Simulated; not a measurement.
**Simulated STM of Rh(111)-(2x2)-C, fcc site**

The cell holds 17 atoms: 16 Rh and 1 C. Cell: a = 5.374 Å, b = 5.374 Å, c = 25.174 Å, α = 90.0°, β = 90.0°, γ = 60.0°. Vacuum lies along c.

* method: plane-wave DFT, r2SCAN, built-in PAW; Tersoff-Hamann images (and 2 further levels or steps)
* program: unnamed code
* settings of one run: cutoff 500 eV, 12×12×1 k-mesh, Fermi-Dirac occupations, smearing width 0.05 eV, surface Rh(111)-(2x2)-C, fcc site, biases (-0.1, -0.5, -1, 0.1, 0.5, 1) V, heights (3.5) Å, PAW set soft 2
* cost: 4 runs, 7.3 min in all on 4 threads of AMD EPYC 9R14 (Zen 4), shared host (the runs of this entry)
* notes: The program’s warnings: xc potential rough in thin density. Windows of 0.1 eV or less hold few states of the mesh, so their images are sensitive to sampling. The in-plane cell was held at the value typed in, not relaxed. Spin-orbit coupling is left out, which matters for the bands of elements this heavy.
* work function: 5.66 eV
* filled states, sample bias -0.1 V, setpoint the mean density at 3.5 Å: corrugation 0.17 Å, highest over C
* filled states, sample bias -0.5 V, setpoint the mean density at 3.5 Å: corrugation 0.30 Å, highest over C
* filled states, sample bias -1 V, setpoint the mean density at 3.5 Å: corrugation 0.36 Å, highest over C
* empty states, sample bias +0.1 V, setpoint the mean density at 3.5 Å: corrugation 0.088 Å, highest over Rh
* empty states, sample bias +0.5 V, setpoint the mean density at 3.5 Å: corrugation 0.41 Å, highest over C
* empty states, sample bias +1 V, setpoint the mean density at 3.5 Å: corrugation 0.50 Å, highest over C

The bright spots lie over C in the filled states and over Rh or, by bias and height, over C in the empty states, with corrugations from 0.088 to 0.50 Å. Between 3 and 5 Å the density falls as exp(−2κz) with κ from 1.31 to 1.40 Å⁻¹, so the current drops by a factor of 14 to 16 per ångström.

[Hosts, paths, dates, database ids (printed as entryN), source tags and the programs' standing remarks are cut or masked in the printed files.]
